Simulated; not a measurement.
# SiNi, the end x = 0 of the MnP-type NiSi-NiGe line (64 atoms): geometry optimisation, part 2 of 2

How does SiNi, the end x = 0 of the MnP-type NiSi-NiGe line (64 atoms) relax, and what do bonds and levels look like afterwards?

Kohn-Sham DFT, PBE, PAW (set soft_2), plane waves.

The cell: 32 Ni and 32 Si. The host structure and its lattice constant were typed by rule, without a check against the phase diagram. The main run has no spin polarisation.

So far. Step 3 (Cell and atoms relaxed): The relaxation changed the energy by -6.49 meV/atom, and atoms moved by 0.041 Å r.m.s., 0.078 Å at most.

## Step 5: Single point at the relaxed geometry

The electronic structure is read at the final geometry, in a run of its own.

input.yaml reads:

```yaml
crystal:
  lattice:
    - [10.48029, -1.0e-05, -4.0e-05]
    - [0.0, 6.59309, -4.0e-05]
    - [-4.0e-05, -6.0e-05, 11.32378]
  atoms:
    - { symbol: Ni, position: [0.00374, 0.12541, 0.09416] }
    - { symbol: Ni, position: [0.24658, 0.37539, 0.34417] }
    - { symbol: Ni, position: [0.49656, 0.37541, 0.40599] }
    - { symbol: Ni, position: [0.25374, 0.1254, 0.15599] }
    [... 54 atom lines left out ...]
    - { symbol: Ni, position: [0.99657, 0.8754, 0.90599] }
    - { symbol: Ni, position: [0.75375, 0.6254, 0.65599] }
    - { symbol: Si, position: [0.58993, 0.6254, 0.78978] }
    - { symbol: Si, position: [0.66039, 0.8754, 0.53979] }
    - { symbol: Si, position: [0.91038, 0.8754, 0.71035] }
    - { symbol: Si, position: [0.83993, 0.6254, 0.96036] }
kpoints:
  mp_grid: { grid: [2, 3, 2] }
hamiltonian:
  xc: pbe
scf:
  occupations: { method: fermi_dirac, width: 0.1 }
output:
  forces: true
  stress: true
  populations: true
  dos:
    method: { smearing: { sigma: 0.08 } }
    de: 0.05
    projected: { site_lists: { Ni: [Ni], Si: [Si] } }
  eigenvalues: true
  write_density: true
  write_potential: true
  volumetric_format: npy
```

The run is started by

```sh
> dft run input.yaml --threads 11 --pin off --max-ram 102400MiB --backend cuda --events-out ev --progress --plain --runs-dir out
```

Numbers of over 12 decimals in the logs are rounded to 6 here.

Log:

```text
Warning: at least one further symmetry operation maps every atom of the structure, as the run holds it, onto an atom to within 3.12e-5 (fractional), and is not used: no operation is sought that the atoms, as the run holds them, miss by more than 2.00e-5, twice crystal.symmetry.tolerance (1.0e-5). [...]
[...]
GPU FFT provider: cuFFT
GPU libraries: cuBLAS 13.8.2, cuFFT 12.4.0, cuSOLVER 12.3.4
Crystal: 64 atoms, lattice volume = 782.445 Å³
Basis set: ecut = 420 eV, 15225 PW (Γ), exchange–correlation on 144×90×160 points (8 copies of the dense FFT grid, shifted against one another)
Bands: 423, of which v1, the nominal top of the filled ones, is band 352 counted from 1 (351 counted from 0)
Symmetry: 1 space group operations
[...]
k-points: 8 of 12 (time reversal used)
[...]
GPU buffer pool allocated for 259200 grid points (all kernels)
[...]
SCF iter   1: F=—  HF=-207249.794142 eV  |F-HF|=—  |Δ(HF+E_count)|=         —  Δρ=4.50e-3  dr2=3.69e-2  ethr=1.77e-3  ⟨swp⟩=5.6  Hψ=12556  notcnv=0  defer=94
[...]
SCF iter   8: F=-207249.788697 eV  HF=-207249.788697 eV  |F-HF|=3.41e-9  |Δ(HF+E_count)|=   3.10e-8  Δρ=8.34e-7  dr2=5.81e-9  ethr=1.42e-11  ⟨swp⟩=17.4  Hψ=35840  notcnv=0
SCF 1 converged in 8 iterations: F = -207249.788697 eV  dr2 = 5.81e-9
[...]
SCF converged after 8 iterations
Free energy (F): -207249.788697 eV
[...]
Internal energy: -207249.331937 eV  (E = F + TS)
E sigma→0 (E₀):  -207249.560317 eV
Entropy (-TS):   -0.456760 eV (-7.137 meV/atom)
Fermi energy:    14.536085 eV
[...]
--- Forces (eV/Å), atoms counted from 1 ---
  atom   1  Ni     0.00076106    -0.00027295    -0.00016416
  atom   2  Ni    -0.00137236     0.00031907    -0.00094582
  atom   3  Ni     0.00066933    -0.00059625     0.00012264
  atom   4  Ni     0.00079492    -0.00013073    -0.00034471
  atom   5  Si     0.00051511    -0.00062749     0.00068857
  atom   6  Si    -0.00028087    -0.00039657    -0.00038611
  atom   7  Si    -0.00032883    -0.00090426    -0.00033650
  atom   8  Si     0.00066504     0.00066303     0.00013524
  atom   9  Ni     0.00128579     0.00062739    -0.00113026
  atom  10  Ni    -0.00022947    -0.00014596     0.00029862
  atom  11  Ni    -0.00115098    -0.00025448    -0.00121562
  atom  12  Ni     0.00084507     0.00049988    -0.00019724
  atom  13  Si     0.00066977     0.00047918     0.00113802
  atom  14  Si    -0.00077732    -0.00036588     0.00047628
[...]
atom  63  Si    -0.00109763    -0.00001261     0.00041600
  atom  64  Si     0.00101892    -0.00008930    -0.00038984
  max |Σ_I F_I| component: 3.74e-6 eV/Å
--- Stress (GPa, compression-positive) ---
        0.013458       0.000253       0.000844
        0.000253      -0.012791       0.001549
        0.000844       0.001549      -0.019437
  P = ⅓ Tr σ = -0.0063 GPa (-0.063 kbar)
--- Band table (eV; the first three rows and the last of 8) ---
[...]
--- Löwdin populations: 64 sites ---
  site symbol       q [e]
     0     Ni     17.4930
     1     Ni     17.4930
     2     Ni     17.4930
[...]
63     Si      4.2611
  spilling = 0.011181 (of n_electrons = 704.000000)
```

Run time: 4.2 s. Hardware: 1 × NVIDIA H100 80GB HBM3 with 11 threads of AMD EPYC 7R13 (Zen 3), shared host; peak memory 2.2 GiB.

That memory is the host's; the program planned up to 30.4 GiB on the GPU.

The program notes that the atoms just miss a symmetry operation.

The run gave:

* free energy: -207249.7887 eV
* free energy per atom: -3238.2779 eV/atom
* SCF cycles: 8
* pressure: -0.006257 GPa
* r.m.s. force component: 0.00065 eV/Å
* longest force: 0.00216 eV/Å
* Fermi energy: 14.54 eV
* levels partly filled by over 2 per cent: 48
* spilling of the projection: 0.01118

Density of states as counts of states in windows of 1 eV (from the Fermi level), total and the larger projections:

| from (eV) | to (eV) | total | Ni d | Si p | Si s | Ni s |
| --- | --- | --- | --- | --- | --- | --- |
| -18 | -13 | 0.0 | 0.0 | 0.0 | 0.0 | 0.0 |
| -13 | -12 | 3.8 | 0.0 | 0.4 | 1.8 | 1.6 |
| -12 | -11 | 8.8 | 0.1 | 1.9 | 4.4 | 2.3 |
| -11 | -10 | 9.8 | 0.3 | 2.6 | 5.3 | 1.5 |
| -10 | -9 | 9.1 | 0.5 | 2.7 | 4.6 | 1.2 |
| -9 | -8 | 16.7 | 1.7 | 4.1 | 8.6 | 2.1 |
| -8 | -7 | 15.7 | 2.8 | 2.4 | 9.5 | 0.8 |
| -7 | -6 | 14.6 | 3.3 | 8.4 | 1.2 | 1.6 |
| -6 | -5 | 25.9 | 9.0 | 12.5 | 2.2 | 1.9 |
| -5 | -4 | 38.1 | 20.8 | 13.0 | 1.7 | 2.0 |
| -4 | -3 | 105.9 | 83.4 | 17.3 | 1.4 | 1.6 |
| -3 | -2 | 113.3 | 99.2 | 9.9 | 0.8 | 0.8 |
| -2 | -1 | 66.0 | 52.9 | 9.1 | 1.6 | 0.8 |
| -1 | 0 | 20.1 | 11.9 | 5.7 | 1.5 | 0.4 |
| 0 | 1 | 22.0 | 8.9 | 9.1 | 2.3 | 0.7 |
| 1 | 2 | 24.5 | 7.6 | 10.7 | 3.6 | 1.3 |
| 2 | 3 | 24.8 | 5.4 | 13.0 | 2.7 | 2.0 |
| 3 | 4 | 23.6 | 3.5 | 12.1 | 2.1 | 3.3 |

The stored curve holds about 448 of the 704 electrons; the rest, give or take the few that broadening carries across the Fermi level, lie in deeper levels below its range.

The levels nearest the highest filled one (over half full), pooled over k-points and spins:

| level less the highest filled one (eV) | occupation |
| --- | --- |
| -0.0647 | 1.81 |
| -0.0647 | 1.81 |
| -0.0646 | 1.81 |
| -0.0043 | 1.68 |
| -1.0e-4 | 1.67 |
| 0 | 1.67 |
| 0.170 | 0.967 |
| 0.178 | 0.927 |
| 0.178 | 0.927 |
| 0.185 | 0.889 |
| 0.185 | 0.889 |
| 0.196 | 0.838 |

Electrostatic potential energy in the ac plane at fractional y = 0.125, with atoms of Ni and Si within 0.2 Å of it. With pseudopotentials it is smooth inside the atoms' cores, unlike the true potential.

Ten even steps from '_' (-54 eV) to '@' (17 eV), each cell a mean:
```
@@@@@@@@@@@@@@%%==____--##@@@@@@@@@@@@@@@@@@**::__..++%%@@
@@@@@@@@@@@@@@%%++::..==%%@@@@@@@@@@@@@@@@@@##--..::**%%@@
@@@@%%@@@@@@@@@@%%####%%@@@@@@@@@@%%@@@@@@@@@@##**##%%@@@@
%%**==++##@@@@@@@@@@@@@@@@@@@@##++==**%%@@@@@@@@@@@@@@@@@@
##--__..==%%@@@@@@@@@@@@@@@@%%++..__::**@@@@@@@@@@@@@@@@@@
##==....++%%@@@@@@@@@@@@@@@@%%**::..--##@@@@@@@@@@@@@@@@@@
@@##****%%%%**++**%%@@@@@@@@@@%%##**##%%##**++##@@@@@@@@@@
%%%%@@@@@@**::__..++@@@@@@@@%%%%%%@@@@%%==____--##@@@@@@%%
::==##@@@@**..__..++@@@@%%++::::**@@@@%%==____::##@@@@##--
__..**@@@@%%**++++%%@@@@##::____--%%@@@@##++++##@@@@%%++__
..==##@@@@@@@@@@%%%%%%@@%%==::::++@@@@@@@@@@@@%%%%%%%%**--
%%%%@@@@@@@@@@%%**====**%%%%%%%%@@@@@@@@@@@@%%++==++##%%%%
@@@@@@@@@@@@@@%%==____--##@@@@@@@@@@@@@@@@@@**::__..++%%@@
@@@@@@@@@@@@@@%%++::..==%%@@@@@@@@@@@@@@@@@@##--..::**%%@@
@@@@%%@@@@@@@@@@%%####%%@@@@@@@@@@%%@@@@@@@@@@##**##%%@@@@
%%**==++##@@@@@@@@@@@@@@@@@@@@%%++==**%%@@@@@@@@@@@@@@@@@@
##--____==%%@@@@@@@@@@@@@@@@%%++..__::**@@@@@@@@@@@@@@@@@@
##==....++%%@@@@@@@@@@@@@@@@%%**::..--##@@@@@@@@@@@@@@@@@@
@@##****%%%%**++**%%@@@@@@@@@@%%##**##%%##**++##@@@@@@@@@@
%%%%@@@@@@**::__..++@@@@@@@@%%%%%%@@@@%%==____--##@@@@@@%%
::==##@@@@**..__..++@@@@%%++::::**@@@@%%==____::##@@@@##--
__..**@@@@%%**++**%%@@@@##::____--%%@@@@##++++##@@@@%%++__
..==##@@@@@@@@@@%%%%%%@@%%==::::++@@@@@@@@@@@@%%%%%%%%**--
##%%@@@@@@@@@@%%##====**%%%%%%%%@@@@@@@@@@@@%%++==++##%%%%
```
Columns run along a (10.5 Å; values clipped at the 3rd and 97th percentile), rows up along c (11.3 Å). Atoms in or near the plane, at fractional coordinates: Ni at (0.00, 0.09), Ni at (0.25, 0.16), Si at (0.09, 0.29), Si at (0.34, 0.46), Ni at (0.00, 0.59), Ni at (0.25, 0.66), Si at (0.09, 0.79), Si at (0.34, 0.96), Ni at (0.50, 0.09), Ni at (0.75, 0.16), Si at (0.59, 0.29), Si at (0.84, 0.46), Ni at (0.50, 0.59), Ni at (0.75, 0.66) and more.

Valence density in the ac plane at fractional y = 0.125, with atoms of Ni and Si within 0.2 Å of it. It is the smooth field of the valence electrons, not physical close to the nuclei.

Values in e/Å³, 13 rows by 16 columns, each cell a mean:
```
 0  0  0  0  0  0  0  0  0  0  0  0  0  0  0  0
 0  0  0  0  0  0  0  0  0  0  0  0  0  0  0  0
 0  0  0  0  0  0  0  0  0  0  0  0  0  0  0  0
 0  0  0  2  3  0  0  0  0  0  0  2  3  0  0  0
 8  1  0 10 23  1  0  4  8  1  0 10 23  1  0  4
19  1  0  1  1  0  0  8 19  1  0  1  1  0  0  8
 0  0  0  0  0  0  0  0  0  0  0  0  0  0  0  0
 0  0  0  0  0  0  0  0  0  0  0  0  0  0  0  0
 0  0  0  0  0  0  0  0  0  0  0  0  0  0  0  0
 0  0  0  0  0  0  0  0  0  0  0  0  0  0  0  0
 1  0  0  8 18  1  0  1  1  0  0  8 18  1  0  1
23  1  0  4  9  1  0 10 22  1  0  4  9  1  0 10
 4  0  0  0  0  0  0  2  4  0  0  0  0  0  0  2
```
Columns run along a (10.5 Å), rows up along c (11.3 Å). Atoms in or near the plane, at fractional coordinates: Ni at (0.00, 0.09), Ni at (0.25, 0.16), Si at (0.09, 0.29), Si at (0.34, 0.46), Ni at (0.00, 0.59), Ni at (0.25, 0.66), Si at (0.09, 0.79), Si at (0.34, 0.96), Ni at (0.50, 0.09), Ni at (0.75, 0.16), Si at (0.59, 0.29), Si at (0.84, 0.46), Ni at (0.50, 0.59), Ni at (0.75, 0.66) and more.

A closer look about Si62, picked at random: 17 atoms, nearest first, numbered in the order of the input, with positions taken from that point.

| atom | x | y | z | distance (Å) |
| --- | --- | --- | --- | --- |
| Si62 | 0.00 | 0.00 | 0.00 | 0.00 |
| Ni19 | -1.72 | 0.00 | -1.52 | 2.29 |
| Ni44 | 0.98 | 1.65 | 1.32 | 2.32 |
| Ni60 | 0.98 | -1.65 | 1.32 | 2.32 |
| Ni50 | 0.90 | 0.00 | -2.22 | 2.39 |
| Ni57 | -1.64 | -1.65 | 0.62 | 2.41 |
| Ni41 | -1.64 | 1.65 | 0.62 | 2.41 |
| Si40 | 1.88 | 1.65 | -0.90 | 2.66 |
| Si56 | 1.88 | -1.65 | -0.90 | 2.66 |
| Si63 | 2.62 | 0.00 | 1.93 | 3.25 |
| Si31 | -2.62 | 0.00 | 1.93 | 3.26 |
| Si46 | 0.00 | -3.30 | 0.00 | 3.30 |
| Si46 | 0.00 | 3.30 | 0.00 | 3.30 |
| Si37 | -0.74 | 1.65 | -2.83 | 3.36 |
| Si53 | -0.74 | -1.65 | -2.83 | 3.36 |
| Si61 | -0.74 | -1.65 | 2.83 | 3.36 |
| Si45 | -0.74 | 1.65 | 2.83 | 3.36 |

## Step 6: K-mesh 3×4×3

Large cells are often run on few k-points; this run checks whether the reference had enough.

Edit input.yaml of step 5 so:

```diff
@@ -8,3 +8,3 @@
 kpoints:
-  mp_grid: { grid: [2, 3, 2] }
+  mp_grid: { grid: [3, 4, 3] }
 hamiltonian:
@@ -22,4 +22 @@
   eigenvalues: true
-  write_density: true
-  write_potential: true
-  volumetric_format: npy
```

Log:

```text
[...]
concurrent solve slots: 10 of 11 are kept, ahead of what memory takes: no pass of the eigensolver takes more rounds on 10
[...]
GPU FFT provider: cuFFT
GPU libraries: cuBLAS 13.8.2, cuFFT 12.4.0, cuSOLVER 12.3.4
Crystal: 64 atoms, lattice volume = 782.445 Å³
Basis set: ecut = 420 eV, 15225 PW (Γ), exchange–correlation on 144×90×160 points (8 copies of the dense FFT grid, shifted against one another)
Bands: 423, of which v1, the nominal top of the filled ones, is band 352 counted from 1 (351 counted from 0)
Symmetry: 1 space group operations
[...]
k-points: 19 of 36 (time reversal used)
[...]
GPU buffer pool allocated for 259200 grid points (all kernels)
[...]
SCF iter   1: F=—  HF=-207249.421078 eV  |F-HF|=—  |Δ(HF+E_count)|=         —  Δρ=3.23e-3  dr2=1.96e-2  ethr=1.77e-3  ⟨swp⟩=5.5  Hψ=29649  notcnv=0  defer=293
[...]
SCF iter   8: F=-207249.424036 eV  HF=-207249.424036 eV  |F-HF|=1.55e-8  |Δ(HF+E_count)|=   5.77e-8  Δρ=1.51e-6  dr2=1.49e-8  ethr=1.42e-11  ⟨swp⟩=11.7  Hψ=40820  notcnv=0
SCF 1 converged in 8 iterations: F = -207249.424036 eV  dr2 = 1.49e-8
[...]
SCF converged after 8 iterations
Free energy (F): -207249.424036 eV
[...]
Internal energy: -207248.841818 eV  (E = F + TS)
E sigma→0 (E₀):  -207249.132927 eV
Entropy (-TS):   -0.582218 eV (-9.097 meV/atom)
Fermi energy:    14.535422 eV
[...]
--- Forces (eV/Å), atoms counted from 1 ---
  atom   1  Ni     0.00990021    -0.00028369     0.00389232
  atom   2  Ni    -0.01047668     0.00031301     0.00313890
  atom   3  Ni    -0.00846876    -0.00059233    -0.00393253
  atom   4  Ni     0.00991032    -0.00012912    -0.00440974
  atom   5  Si     0.01338892    -0.00062055     0.00598074
  atom   6  Si    -0.01318116    -0.00038419     0.00494688
  atom   7  Si    -0.01322702    -0.00089771    -0.00566218
  atom   8  Si     0.01355718     0.00065443    -0.00518197
  atom   9  Ni     0.01041025     0.00062633     0.00293442
  atom  10  Ni    -0.00935074    -0.00015025     0.00435460
  atom  11  Ni    -0.01026797    -0.00026016    -0.00527140
  atom  12  Ni     0.00998052     0.00050655    -0.00426185
  atom  13  Si     0.01354371     0.00046658     0.00645297
  atom  14  Si    -0.01369528    -0.00037030     0.00578902
[...]
atom  63  Si    -0.01398515    -0.00000589    -0.00489213
  atom  64  Si     0.01392562    -0.00008227    -0.00570101
  max |Σ_I F_I| component: 4.21e-6 eV/Å
--- Stress (GPa, compression-positive) ---
       -0.305195       0.000240       0.000820
        0.000240       0.732685       0.001512
        0.000820       0.001512      -0.200236
  P = ⅓ Tr σ = 0.0758 GPa (0.758 kbar)
--- Band table (eV; the first three rows and the last of 19) ---
[...]
--- Löwdin populations: 64 sites ---
  site symbol       q [e]
     0     Ni     17.4914
     1     Ni     17.4914
     2     Ni     17.4914
[...]
63     Si      4.2630
  spilling = 0.011166 (of n_electrons = 704.000000)
```

Wall time 7 s (1 × NVIDIA H100 80GB HBM3 with 11 threads); peak memory 2.5 GiB; 33 s of CPU time.

That memory is the host's; the program planned up to 35.4 GiB on the GPU.

Geometry and reference: those of the single point at the relaxed geometry.

Forces differ from those of the single point at the relaxed geometry by 7 meV/Å r.m.s.; the energy by +5.7 meV/atom and the pressure by +0.082 GPa. It took 7 s and 8 cycles; the reference's time can't be set against it, since the two runs asked for unlike analyses.

## Step 7: Summary of results

```
energy change in the relaxation : -6.491 meV/atom
r.m.s. displacement             : 0.041 Å
largest displacement            : 0.078 Å
free energy per atom            : -3238.2779 eV/atom
density                         : 5.893 g/cm³
pressure                        : -0.006257 GPa
r.m.s. force component          : 0.00065 eV/Å
wall time of the 4 DFT runs     : 23 s
```

What this shows: Relaxation lowers the energy by 6.49 meV/atom and moves atoms by 0.041 Å r.m.s.; the r.m.s. force component goes from 0.22 to 6.5e-4 eV/Å. Displacements are taken in the final cell, so they leave out its strain. The cell shrank by 0.1 % in volume. From the first step to the last the energy fell by 0.415 eV, across changes of basis, and the largest move was 0.08 Å (Si13). Judged within 0.08 Å, the space group went from P1 to Pnma. Levels near the Fermi energy are neither full nor empty under the smearing, so no gap is quoted.

[Logs are printed without paths, hosts, clocks, repeated set-up lines and the standing remarks that a program may print on its own settings, such as how far it seeks lower states.]

[Hosts, paths, dates, database ids (printed as entryN), source tags and the programs' standing remarks are cut or masked in the printed files.]
